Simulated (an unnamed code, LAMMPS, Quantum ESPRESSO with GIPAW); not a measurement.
# Si5Al6H4O21: from melt to NMR spectrum, part 3 of 3

LAMMPS, the unnamed code and Quantum ESPRESSO with GIPAW; PBE.

So far. Step 1 (Making the glass): After the quench: 2 Li and 2 Na replaced by H on a nearby oxygen, under-bonded ones first and one H each. Step 3 (Electric field gradients): The largest coupling is 17.5 MHz, on Al9 (Al[4]).

### Step 5. Shieldings

Level of this step: DFT, PBE, plane-wave PAW (pslibrary 1.0.0 recipes), scalar-relativistic, GIPAW shieldings (Quantum ESPRESSO with GIPAW).

Linear response to a magnetic field of long wavelength gives the induced current, and from it the shielding tensor of every atom at once.

nmr.in reads:

```
&inputgipaw
  job = 'nmr'
  prefix = 'x'
  tmp_dir = './tmp/'
  restart_mode = 'from_scratch'
  verbosity = 'low'
  q_gipaw = 0.01
  spline_ps = .true.
  conv_threshold = 1.0d-12
  use_nmr_macroscopic_shape = .false.
  pawproj(1) = .true.
  pawproj(2) = .true.
  pawproj(3) = .true.
  pawproj(4) = .true.
/
```

Launch:

```
$ mpirun -np 8 gipaw.x -in nmr.in > nmr.out
```

What it wrote:

```text
[banner, memory and clock lines left out]
[a note of our patched build left out]

     Parallelizing q-star over 1 images

     IMPORTANT: XC functional enforced from input :
     Exchange-correlation= PBE
                           (   1   4   3   4   0   0   0)
     Any further DFT definition will be discarded
     Please, verify this is what you really want

     Check: negative core charge=   -0.000003
[...]
projs nearly linearly dependent: l=0  n1,n2= 1, 2  s=  0.99968852
[...]
alpha_pv=     41.3317 eV

     spline_ps is .false., expect some extrapolation errors

     q-space interpolation up to    60.00 Rydberg

     GIPAW job: nmr
     NMR macroscopic correction: no
[...]
Computing the magnetic susceptibility     isolve=0    ethr=  0.1000E-11
     Starting from scratch
     k-point #    1 of     4      pool #  1
[...]
End of magnetic susceptibility calculation

     f-sum rule (1st term):
          -157.9905         -0.0215         -0.0186
            -0.0231       -157.9897         -0.0164
            -0.0180         -0.0165       -158.0083

     f-sum rule (2nd term):
            -3.5577          0.0180          0.0218
             0.0193         -3.5584          0.0157
             0.0212          0.0154         -3.5361

     f-sum rule (should be  -161.5644):
          -161.5482         -0.0034          0.0032
            -0.0038       -161.5482         -0.0007
             0.0032         -0.0010       -161.5443

[... susceptibilities left out ...]
     Contributions to the NMR chemical shifts: -------------------------------

     Macroscopic shape contribution in ppm:                    0.00
             0.0000          0.0000          0.0000
             0.0000          0.0000          0.0000
             0.0000          0.0000          0.0000

     Core contribution in ppm:

     Atom  1  Si  pos: (  0.675992  0.065752  0.514746)  core sigma:         837.79
     Atom  2  Si  pos: (  0.197756  0.922590  0.712555)  core sigma:         837.79
     Atom  3  Si  pos: (  0.378098  0.398852  0.077055)  core sigma:         837.79
     Atom  4  Si  pos: (  0.081400  0.813120  0.349876)  core sigma:         837.79
     Atom  5  Si  pos: (  0.369982  0.353933  0.460488)  core sigma:         837.79
     Atom  6  Al  pos: (  0.535710  0.704877  0.625994)  core sigma:         766.76
     Atom  7  Al  pos: (  0.483889  0.716596  0.257844)  core sigma:         766.76
     Atom  8  Al  pos: (  0.143742  0.305217  0.813401)  core sigma:         766.76
     Atom  9  Al  pos: (  0.883511 -0.030800  0.176378)  core sigma:         766.76
     Atom 10  Al  pos: (  0.904730  0.568986  0.721742)  core sigma:         766.76
     Atom 11  Al  pos: (  0.781961  0.198467  0.885941)  core sigma:         766.76
     Atom 12  H   pos: (  0.456446  0.148845  0.899193)  core sigma:           0.00
     Atom 13  H   pos: (  0.106287  0.714784  0.904211)  core sigma:           0.00
     Atom 14  H   pos: (  0.618787  0.794937 -0.012430)  core sigma:           0.00
     Atom 15  H   pos: (  0.890716  0.233685  0.373496)  core sigma:           0.00
     Atom 16  O   pos: (  0.957983  0.835856  0.260830)  core sigma:         271.07
     Atom 17  O   pos: (  0.373655  0.814073  0.735016)  core sigma:         271.07
     Atom 18  O   pos: (  0.303308  0.314424  0.260497)  core sigma:         271.07
     Atom 19  O   pos: (  0.213950  0.352572  0.596598)  core sigma:         271.07
     Atom 20  O   pos: (  0.903072  0.122210  0.008906)  core sigma:         271.07
[...]
Atom 36  O   pos: (  0.476163  0.546251  0.464549)  core sigma:         271.07

     Bare contribution in ppm:

     Atom  1  Si  pos: (  0.675992  0.065752  0.514746)  bare sigma:         -26.65
[...]
Atom  2  Si  pos: (  0.197756  0.922590  0.712555)  bare sigma:         -27.38
[...]
Atom 12  H   pos: (  0.456446  0.148845  0.899193)  Total sigma:           8.47
[...]
H      12    anisotropy:     36.37    eta:    0.2391
[...]
Atom 13  H   pos: (  0.106287  0.714784  0.904211)  Total sigma:          17.75
[...]
H      13    anisotropy:     15.75    eta:    0.1132
[...]
Atom 14  H   pos: (  0.618787  0.794937 -0.012430)  Total sigma:          15.76
[...]
H      14    anisotropy:     24.70    eta:    0.2076
[...]
Atom 15  H   pos: (  0.890716  0.233685  0.373496)  Total sigma:          17.81
[...]
H      15    anisotropy:     17.73    eta:    0.1814
[...]
Atom 16  O   pos: (  0.957983  0.835856  0.260830)  Total sigma:         227.19
[...]
O      16    anisotropy:     81.55    eta:    0.2686
[...]
Atom 17  O   pos: (  0.373655  0.814073  0.735016)  Total sigma:         206.54
[...]
O      17    anisotropy:     61.16    eta:    0.2401
[...]
Atom 18  O   pos: (  0.303308  0.314424  0.260497)  Total sigma:         194.06
[...]
O      18    anisotropy:     60.67    eta:    0.0942
[...]
Atom 19  O   pos: (  0.213950  0.352572  0.596598)  Total sigma:         198.42
[...]
O      19    anisotropy:     71.06    eta:    0.2324
[...]
Atom 20  O   pos: (  0.903072  0.122210  0.008906)  Total sigma:         203.69
[...]
O      20    anisotropy:    -73.48    eta:    0.7133
[...]
Atom 21  O   pos: (  0.515256  0.198835  0.502097)  Total sigma:         198.60
[...]
O      21    anisotropy:     86.09    eta:    0.1011
[...]
Atom 22  O   pos: (  0.821254  0.127415  0.356180)  Total sigma:         231.75
[...]
O      22    anisotropy:     56.96    eta:    0.2791
[...]
Atom 23  O   pos: (  0.573642  0.860716  0.440990)  Total sigma:         196.66
[...]
O      23    anisotropy:     48.76    eta:    0.9986
[...]
Atom 24  O   pos: (  0.049169  0.780820  0.809456)  Total sigma:         214.47
[...]
O      24    anisotropy:     35.98    eta:    0.2383
[...]
Atom 25  O   pos: (  0.280704  0.102127  0.835641)  Total sigma:         176.80
[...]
O      25    anisotropy:    -34.19    eta:    0.7934
[...]
Atom 26  O   pos: (  0.273239  0.437347  0.952207)  Total sigma:         211.80
[...]
O      26    anisotropy:     55.66    eta:    0.3427
[...]
Atom 27  O   pos: (  0.556566  0.222390  0.962715)  Total sigma:         207.09
[...]
O      27    anisotropy:    -51.30    eta:    0.7434
[...]
Atom 28  O   pos: (  0.527823  0.538015  0.118308)  Total sigma:         190.78
[...]
O      28    anisotropy:     54.98    eta:    0.4294
[...]
Atom 29  O   pos: (  0.761676  0.065291  0.703213)  Total sigma:         204.37
[...]
O      29    anisotropy:     62.84    eta:    0.1083
[...]
Atom 30  O   pos: (  0.614126  0.858139  0.102198)  Total sigma:         229.46
[...]
O      30    anisotropy:    -44.91    eta:    0.5437
[...]
Atom 31  O   pos: (  0.702466  0.656135  0.762937)  Total sigma:         226.38
[...]
O      31    anisotropy:     41.25    eta:    0.6302
[...]
Atom 32  O   pos: (  0.927040  0.368409  0.829582)  Total sigma:         207.40
[...]
O      32    anisotropy:     72.18    eta:    0.6380
[...]
Atom 33  O   pos: (  0.262961  0.763690  0.256409)  Total sigma:         216.39
[...]
O      33    anisotropy:     72.40    eta:    0.2228
[...]
Atom 34  O   pos: (  0.118895  0.951389  0.517271)  Total sigma:         184.04
[...]
O      34    anisotropy:     59.56    eta:    0.3200
[...]
Atom 35  O   pos: ( -0.021623  0.650772  0.444786)  Total sigma:         206.44
[...]
O      35    anisotropy:     49.60    eta:    0.2600
[...]
Atom 36  O   pos: (  0.476163  0.546251  0.464549)  Total sigma:         191.00
[...]
O      36    anisotropy:     60.45    eta:    0.3621
[...]
```

Hardware: 8 MPI ranks of Arm Neoverse V1, shared host.

This build of gipaw.x prints that it isn't audited and that its numbers are no references by themselves.

The f-sum rule, a check on cutoff and mesh, is missed by at most 0.020 electrons on its diagonal, or 5.6e-4 an atom.

### Step 6. NMR parameters atom by atom

To read the numbers as a spectroscopist would, each atom is sorted by its first and second neighbours.

Reference lines, from the same functional and files: 29Si: δ = (307.6 − σ) / 1.246, zero at TMS, fitted to 11 measured sites in Al2Si2O5(OH)4, Al2SiO5, BaSiO3, Li2Si2O5, LiAlSi2O6, Mg3Si4O10(OH)2, Na2Si2O5, SiO2 and SrLi2SiO4 and others, with a scatter of 1.4 ppm (standard error over the points kept); 27Al: δ = (560.1 − σ) / 0.902, zero at aqueous Al3+, fitted to 7 measured sites in Al2O3, Al2PO4(OH)3, Al2SiO5, AlOOH, AlPO4 and Na2Al2B2O7, with a scatter of 4.0 ppm (standard error over the points kept); 17O: δ = (263.5 − σ) / 1.182, zero at liquid water, fitted to 7 measured sites in Al2O3, Li2SO4·H2O, MgO, Na2Si2O5 and SiO2, with a scatter of 5.0 ppm (standard error over the points kept). Those crystals were relaxed in atoms and cell by the unnamed code on the PAW set used for this model (soft_1). The σ that goes into the lines is σ_iso plus the shape term of a spherical sample, 7.5 ppm here. No line is used for 1H: its fit to 5 measured sites scatters by 1.0 ppm, over our bar. The silicon line rests on four-coordinate oxides alone. Of the shifts, some of 27Al (fitted from 12.6 to 70.3 ppm) lie beyond the fitted range, where the error can exceed the scatter.

The shieldings hold no macroscopic shape term. Neighbours count within bond cut-offs, each next neighbour once, also across a shared edge; Qn counts bridges to any network cation, and angles are those at anions between two network cations; modifiers count anions within a fixed reach (Li 2.6, Na and Ca 3.0, Sr 3.2, Ba 3.4, K 3.45 Å to O), and bonds to H stay out of an anion's mean; (×n) marks like atoms. Qn is a tetrahedron with n bridging anions; a number in brackets is a coordination number. C_Q is for 27Al, 2H and 17O.

```
atom            surroundings                                                   further  mean bond (Å)  bridge angle (°)  σ_iso (ppm)  span (ppm)  δ_iso (ppm)  C_Q (MHz)   η_Q
 Si1                      Q4                  next 4 Al, 1 Si (an anion bridges three)          1.635               143        422.6        95.8        -98.4          -     -
 Si2                      Q4                                           next 3 Al, 1 Si          1.638               131        407.8       101.3        -86.5          -     -
 Si3                      Q4                                           next 3 Al, 1 Si          1.647               128        403.6       119.0        -83.1          -     -
 Si4                      Q4                                           next 3 Al, 1 Si          1.637               144        418.7        75.8        -95.2          -     -
 Si5                      Q4                  next 3 Al, 2 Si (an anion bridges three)          1.638               148        425.1        99.8       -100.4          -     -
 Al6                   Al[4]  next 2 Al, 3 Si (an anion bridges three) (a shared edge)          1.765               138        487.7       111.8         71.8      15.14  0.67
 Al7                   Al[5]  next 2 Al, 4 Si (an anion bridges three) (a shared edge)          1.867               132        519.1        88.0         37.0      10.52  0.91
 Al8                   Al[5]  next 3 Al, 3 Si (an anion bridges three) (a shared edge)          1.863               135        521.1        74.7         34.8      -3.67  0.66
 Al9                   Al[4]                  next 3 Al, 2 Si (an anion bridges three)          1.779               135        494.8       114.0         63.9     -17.46  0.76
Al10                   Al[4]                  next 3 Al, 2 Si (an anion bridges three)          1.774               125        482.9        83.9         77.2      13.99  0.14
Al11                   Al[4]  next 3 Al, 2 Si (an anion bridges three) (a shared edge)          1.778               138        490.2        23.6         69.1      -7.65  0.28
 H12  H on an Al-O-Si bridge                                      next anion at 1.47 Å          1.066                 -         8.47        39.3            -      0.099  0.25
 H13  H on an Al-O-Si bridge                                      next anion at 2.50 Å          0.984                 -        17.75        16.3            -      0.254  0.09
 H14  H on an Al-O-Al bridge                                      next anion at 1.93 Å          1.001                 -        15.76        26.4            -      0.206  0.09
 H15  H on an Al-O-Si bridge                                      next anion at 2.90 Å          0.979                 -        17.81        18.8            -      0.267  0.11
 O16        bridging Al-O-Si                                                         -          1.655               162        227.2        88.9         24.3      -5.18  0.12
 O17        bridging Al-O-Si                                                         -          1.649               145        206.5        66.1         41.8      -4.12  0.19
 O18        bridging Si-O-Si                                                         -          1.642               128        194.1        62.6         52.4      -5.27  0.42
 O19        bridging Al-O-Si                                                         -          1.680               147        198.4        76.6         48.7      -4.84  0.17
 O20         O on 3 (AlAlAl)                                                         -          1.824                 -        203.7        90.9         44.2       3.26  0.21
 O21        bridging Si-O-Si                                                         -          1.626               170        198.6        89.0         48.5      -6.59  0.10
 O22       bridging Al-OH-Si                                                         -          1.800               120        231.8        62.3         20.5       8.12  0.93
 O23         O on 3 (AlAlSi)                                                         -          1.810                 -        196.7        65.0         50.2      -4.39  0.81
 O24       bridging Al-OH-Si                                                         -          1.811               118        214.5        38.8         35.1      -7.01  0.89
 O25        bridging Al-O-Si                                                         -          1.743               129        176.8        43.2         67.0       3.89  0.80
 O26        bridging Al-O-Si                                                         -          1.686               129        211.8        62.0         37.4      -4.34  0.48
 O27       bridging Al-OH-Si                                                         -          1.787               136        207.1        64.0         41.4       6.26  0.21
 O28        bridging Al-O-Si                                                         -          1.678               120        190.8        62.8         55.2      -3.61  0.81
 O29        bridging Al-O-Si                                                         -          1.658               140        204.4        65.1         43.7      -4.27  0.21
 O30       bridging Al-OH-Al                                                         -          1.843               124        229.5        53.0         22.4      -6.28  0.82
 O31        bridging Al-O-Al                                                         -          1.701               131        226.4        49.9         25.0       1.90  0.80
 O32         O on 3 (AlAlAl)                                                         -          1.819                 -        207.4        87.5         41.1       3.14  0.04
 O33        bridging Al-O-Si                                                         -          1.665               153        216.4        77.8         33.5      -4.89  0.11
 O34        bridging Si-O-Si                                                         -          1.654               133        184.0        65.9         60.9      -5.54  0.27
 O35        bridging Al-O-Si                                                         -          1.693               127        206.4        53.9         41.9      -4.27  0.41
 O36         O on 3 (AlAlSi)                                                         -          1.838                 -        191.0        67.7         55.0      -4.35  0.90
```

Gathered by surroundings (P_Q = |C_Q| (1 + η²/3)^½):

```
nucleus            surroundings  atoms  scale  mean (ppm)      range (ppm)  mean P_Q (MHz)
   29Si                      Q4      5  δ_iso       -92.7  -100.4 to -83.1               -
   27Al                   Al[4]      4  δ_iso        70.5     63.9 to 77.2           14.26
   27Al                   Al[5]      2  δ_iso        35.9     34.8 to 37.0            7.90
     1H  H on an Al-O-Si bridge      3  σ_iso       14.68    8.47 to 17.81               -
     1H  H on an Al-O-Al bridge      1  σ_iso       15.76                -               -
    17O        bridging Si-O-Si      3  δ_iso        53.9     48.5 to 60.9            5.88
    17O         O on 3 (AlAlSi)      2  δ_iso        52.6     50.2 to 55.0            4.88
    17O        bridging Al-O-Si      9  δ_iso        43.7     24.3 to 67.0            4.51
    17O         O on 3 (AlAlAl)      2  δ_iso        42.7     41.1 to 44.2            3.21
    17O       bridging Al-OH-Si      3  δ_iso        32.3     20.5 to 41.4            7.80
    17O        bridging Al-O-Al      1  δ_iso        25.0                -            2.09
    17O       bridging Al-OH-Al      1  δ_iso        22.4                -            6.95
```

Simulated spectrum: 29Si MAS at 20 kHz, 23.5 T (198.9 MHz), lines broadened by 6 ppm; rigid lattice, with dipolar and J couplings left out.

δ (ppm), intensity and a bar:
```
     50.2       0.00 
     42.0       0.00 
     33.9       0.00 
     25.8       0.00 
     17.6       0.01 
      9.5       0.00 
      1.4       0.01 
     -6.7       0.00 
    -14.9       0.00 
    -23.0       0.00 
    -31.1       0.00 
    -39.3       0.00 
    -47.4       0.00 
    -55.5       0.00 
    -63.6       0.00 
    -71.8       0.01 
    -79.9       0.24 #######
    -84.6       0.73 ######################
    -88.0       0.49 ###############
    -96.1       0.87 ##########################
    -98.2       1.00 ##############################
   -104.3       0.21 ######
   -112.4       0.02 
   -120.5       0.01 
   -128.7       0.00 
   -136.8       0.00 
   -144.9       0.00 
   -153.0       0.00 
   -161.2       0.00 
   -169.3       0.00 
   -177.4       0.00 
   -185.6       0.01 
   -193.7       0.00 
   -201.8       0.01 
   -209.9       0.00 
   -218.1       0.00 
   -226.2       0.00 
   -233.6       0.00
```

Well-separated maxima, weaker and overlapping ones left out (ppm: height): -84.6: 0.73, -98.2: 1.00. Spinning sidebands lie 101 ppm apart.

Simulated spectrum: 17O fast MAS, 20 T (115.5 MHz), central transition to second order, lines broadened by 12 ppm; rigid lattice, with dipolar and J couplings and satellite transitions left out.

```csv
δ (ppm),intensity
120.1,0.00
113.3,0.00
106.5,0.00
99.7,0.00
92.9,0.00
86.1,0.01
79.3,0.01
72.5,0.03
65.7,0.09
58.9,0.20
52.1,0.37
45.2,0.68
38.4,0.99
36.7,1.00
31.6,0.88
24.8,0.64
18.0,0.45
11.2,0.28
4.4,0.21
-2.4,0.15
-9.2,0.10
-16.0,0.08
-22.8,0.07
-29.7,0.04
-36.5,0.02
-43.3,0.01
-50.1,0.01
-56.9,0.01
-63.7,0.00
-70.5,0.00
-77.3,0.00
-84.1,0.00
-90.9,0.00
-97.7,0.00
-104.6,0.00
-111.4,0.00
-117.6,0.00
```

Well-separated maxima, weaker and overlapping ones left out (ppm: height): 36.7: 1.00.

### Step 7. Summary of results

```json
{"non-bridging anions (with OH) per network cation": "0.00", "29Si in Q4": "5 atoms, mean δ_iso -92.7 ppm", "27Al, Al with 4 neighbours": "4 atoms, mean δ_iso 70.5 ppm, mean P_Q 14.26 MHz", "27Al, Al with 5 neighbours": "2 atoms, mean δ_iso 35.9 ppm, mean P_Q 7.90 MHz", "1H, H on an Al-O-Si bridge": "3 atoms, mean σ_iso 14.68 ppm", "1H, H on an Al-O-Al bridge": "1 atom, mean σ_iso 15.76 ppm", "17O, bridging Si-O-Si": "3 atoms, mean δ_iso 53.9 ppm, mean P_Q 5.88 MHz", "17O, O on 3 (AlAlSi)": "2 atoms, mean δ_iso 52.6 ppm, mean P_Q 4.88 MHz", "17O, bridging Al-O-Si": "9 atoms, mean δ_iso 43.7 ppm, mean P_Q 4.51 MHz", "17O, O on 3 (AlAlAl)": "2 atoms, mean δ_iso 42.7 ppm, mean P_Q 3.21 MHz", "17O, bridging Al-OH-Si": "3 atoms, mean δ_iso 32.3 ppm, mean P_Q 7.80 MHz", "17O, bridging Al-O-Al": "1 atom, mean δ_iso 25.0 ppm, mean P_Q 2.09 MHz", "17O, bridging Al-OH-Al": "1 atom, mean δ_iso 22.4 ppm, mean P_Q 6.95 MHz"}
```

In words: The 36 atoms fall into 12 classes of surroundings; 29Si covers δ_iso -100.4 to -83.1 ppm over Q4. Higher coordination shields Al: the mean shift drops by 35 ppm for each further neighbour. The shorter a proton's hydrogen bond, the less it is shielded (correlation +0.88 over 4 atoms). Al-O-Si bridges have a mean P_Q of 4.5 MHz and Si-O-Si bridges 5.9 MHz, the drop that parts them in ¹⁷O MQMAS. Over the 5 sites of class Q4, δ_iso falls with the mean bridging angle, by 0.85 ppm for each degree (correlation -0.99; few points, so a rough guide). The cell shrank by 1.6 % in volume. The shares of structural units belong to this one small cell, cooled at 50 K/ps, and are not those of a real glass; strain and the lack of motion tend to raise C_Q of tetrahedral and modifier sites. The protons were placed by hand on the quenched network, so some sit on bridging oxygens, where a real glass might have hydrolysed the bridge. In tests on four oxide crystals this set-up gave field gradients 4 to 9 % above those of a second PAW code at oxygen, and 6 % below at Al in corundum. Shieldings of H without the shape term lie 7.5 ppm below those of a spherical sample. Hydrogen's values are less sure: it is a fixed classical nucleus here, and the bulk susceptibility matters on its narrow scale. The k mesh (2×2×2, shifted) is coarse and was not converged for this cell.

[Banner, clock, file and message-heading lines were taken out of the pw.x and gipaw.x logs.]

[Logs are printed without paths, hosts, clocks, repeated set-up lines and the standing remarks that a program may print on its own settings, such as how far it seeks lower states.]

[Hosts, paths, dates, database ids (printed as entryN), source tags and the programs' standing remarks are cut or masked in the printed files.]

[Where a shifted k mesh is named, it is that of the shielding runs; field gradients and relaxations by the unnamed code can have run on the unshifted mesh.]

[This study's Quantum ESPRESSO runs used a patched development version (8.0dev).]
